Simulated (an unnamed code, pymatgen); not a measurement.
## Powder patterns of CaTi2Zn2 with pymatgen

Aim: the powder lines of CaTi2Zn2, from the structure by a short script. A made-up structure: cell and coordinates come from a PBEsol relaxation of a made-up starting structure.

Library: pymatgen 2026.9.24; kinematic powder X-ray diffraction, neutral independent atoms without anomalous dispersion, Lorentz-polarisation factor of an unpolarised beam without monochromator. For the neutron runs: kinematic powder neutron diffraction, constant wavelength, bound coherent scattering lengths of natural elements, Lorentz factor 1/(sin² θ cos θ), nuclear scattering alone.

## Run 1: Co Kα1 X-rays, λ = 1.78896 Å

run.py:

```python
from pymatgen.analysis.diffraction.xrd import XRDCalculator
from pymatgen.core import Lattice, Structure

s = Structure.from_spacegroup(
    "I4/mmm", Lattice.tetragonal(4.6078, 9.80107),
    ["Zn", "Ti", "Ca"],
    [[0.5, 0, 0.25],
     [0.5, 0.5, 0.14336],
     [0, 0, 0]], tol=1e-3)
print(s.composition.formula, "|", len(s), "sites | density %.3f g/cm^3" % s.density)
calc = XRDCalculator(wavelength="CoKa1", debye_waller_factors={"Zn": 0.56, "Ti": 0.57, "Ca": 0.62})
pat = calc.get_pattern(s, two_theta_range=(0, 80))
print("2theta      d       I   hkl x multiplicity")
for tt, d, i, hkls in zip(pat.x, pat.d_hkls, pat.y, pat.hkls):
    if i >= 0.5:
        print("%7.3f %7.4f %7.2f  " % (tt, d, i) + " ".join("(" + " ".join(map(str, h["hkl"])) + ")x%d" % h["multiplicity"] for h in hkls))
```

```console
$ python run.py
```

```text
Ca2 Ti4 Zn4 | 10 sites | density 4.255 g/cm^3
2theta      d       I   hkl x multiplicity
 21.034  4.9005   64.48  (0 0 2)x2
 24.773  4.1700    3.50  (1 0 1)x8
 38.498  2.7132  100.00  (1 1 2)x8
 39.221  2.6651   58.21  (1 0 3)x8
 42.822  2.4503    6.96  (0 0 4)x2
 45.691  2.3039   88.05  (2 0 0)x4
 50.810  2.0850   24.93  (2 0 2)x8
 52.663  2.0166    0.80  (2 1 1)x16
 54.357  1.9583   45.39  (1 1 4)x8
 59.457  1.8038    3.53  (1 0 5)x8
 61.755  1.7429   26.72  (2 1 3)x16
 64.405  1.6785    7.98  (2 0 4)x8
 66.605  1.6291   25.94  (2 2 0)x4
 70.705  1.5459    8.72  (2 2 2)x8
 75.548  1.4603   26.91  (1 1 6)x8
 78.070  1.4203    2.89  (2 1 5)x16
 79.648  1.3967   20.97  (3 1 2)x16
```

Time and hardware: 1.1 s on 4 threads of AMD EPYC 9R14 (Zen 4) (shared host), peak memory 0.17 GiB.

17 lines are printed; the strongest is 112 at 38.50° (d = 2.713 Å).

## Run 2: neutrons of λ = 2.41 Å

Contents of sample.cif:

```cif
data_sample
_cell_length_a 4.60780
_cell_length_b 4.60780
_cell_length_c 9.80107
_cell_angle_alpha 90.0000
_cell_angle_beta 90.0000
_cell_angle_gamma 90.0000
_space_group_name_H-M_alt 'I4/mmm'
_space_group_IT_number 139
loop_
_space_group_symop_operation_xyz
  'x,y,z'
  '-x,-y,-z'
  '-y,x,z'
  'y,-x,-z'
  '-x,-y,z'
  'x,y,-z'
  'y,-x,z'
  '-y,x,-z'
  'x,-y,-z'
  '-x,y,z'
  '-y,-x,-z'
  'y,x,z'
  '-x,y,-z'
  'x,-y,z'
  'y,x,-z'
  '-y,-x,z'
  'x+1/2,y+1/2,z+1/2'
  '-x+1/2,-y+1/2,-z+1/2'
  '-y+1/2,x+1/2,z+1/2'
  'y+1/2,-x+1/2,-z+1/2'
  '-x+1/2,-y+1/2,z+1/2'
  'x+1/2,y+1/2,-z+1/2'
  'y+1/2,-x+1/2,z+1/2'
  '-y+1/2,x+1/2,-z+1/2'
  'x+1/2,-y+1/2,-z+1/2'
  '-x+1/2,y+1/2,z+1/2'
  '-y+1/2,-x+1/2,-z+1/2'
  'y+1/2,x+1/2,z+1/2'
  '-x+1/2,y+1/2,-z+1/2'
  'x+1/2,-y+1/2,z+1/2'
  'y+1/2,x+1/2,-z+1/2'
  '-y+1/2,-x+1/2,z+1/2'
loop_
_atom_site_label
_atom_site_type_symbol
_atom_site_fract_x
_atom_site_fract_y
_atom_site_fract_z
_atom_site_occupancy
  Zn1 Zn 0.500000 0.000000 0.250000 1
  Ti1 Ti 0.500000 0.500000 0.14336 1
  Ca1 Ca 0.000000 0.000000 0.000000 1
```

run.py:

```python
from pymatgen.analysis.diffraction.neutron import NDCalculator
from pymatgen.io.cif import CifParser

s = CifParser("sample.cif", occupancy_tolerance=1.01).parse_structures(primitive=False)[0]
print(s.composition.formula, "|", len(s), "sites | density %.3f g/cm^3" % s.density)
calc = NDCalculator(wavelength=2.41)
pat = calc.get_pattern(s, two_theta_range=(0, 150))
rows = sorted(zip(pat.y, pat.x, pat.d_hkls, pat.hkls), key=lambda r: -r[0])[:25]
print("the strongest lines\n     I   2theta       d  hkl")
for i, tt, d, hkls in rows:
    print("%6.1f %8.3f %7.4f  " % (i, tt, d) + " ".join("(" + " ".join(map(str, h["hkl"])) + ")x%d" % h["multiplicity"] for h in hkls))
```

```console
$ python run.py
```

```text
Ca2 Ti4 Zn4 | 10 sites | density 4.255 g/cm^3
the strongest lines
     I   2theta       d  hkl
 100.0   52.734  2.7132  (1 1 2)x8
  93.9  119.256  1.3967  (3 1 2)x16
  78.2   91.766  1.6785  (2 0 4)x8
  77.4  125.305  1.3566  (2 2 4)x8
  57.2   33.593  4.1700  (1 0 1)x8
  41.0   43.411  3.2582  (1 1 0)x4
  33.3   58.916  2.4503  (0 0 4)x2
  32.7  143.935  1.2672  (3 2 1)x16
  31.9   73.389  2.0166  (2 1 1)x16
  27.1  111.579  1.4571  (3 1 0)x8
  21.5  128.178  1.3397  (1 0 7)x8
  20.1  111.216  1.4603  (1 1 6)x8
  19.9  129.453  1.3326  (2 0 6)x8
  11.9  105.143  1.5174  (3 0 1)x8
  10.3   63.071  2.3039  (2 0 0)x4
   6.5   95.407  1.6291  (2 2 0)x4
   6.3   28.469  4.9005  (0 0 2)x2
   5.4   70.612  2.0850  (2 0 2)x8
   4.7   95.067  1.6335  (0 0 6)x2
   3.9  102.424  1.5459  (2 2 2)x8
   3.2  116.083  1.4203  (2 1 5)x16
   1.8   83.832  1.8038  (1 0 5)x8
   0.8   87.477  1.7429  (2 1 3)x16
   0.7   53.762  2.6651  (1 0 3)x8
   0.4  120.204  1.3900  (3 0 3)x8
```

Time and hardware: 1.1 s on 4 threads of AMD EPYC 9R14 (Zen 4), with other jobs on the host, peak memory 0.17 GiB.

25 lines are printed; the strongest is 112 at 52.73° (d = 2.713 Å).

**Reading.** The cell of run 1 is tetragonal, I4/mmm. All indices obey h+k+l=2n, so the lattice is body-centred (I). The space group sets no further condition on zones or rows. Absences alone leave I4, I-4, I4/m, I422, I4mm, I-4m2, I-42m and I4/mmm; intensities must choose among them.

[Logs are printed without paths, hosts, clocks, repeated set-up lines and the standing remarks that a program may print on its own settings, such as how far it seeks lower states.]

[A formula made up here can match a known compound.]
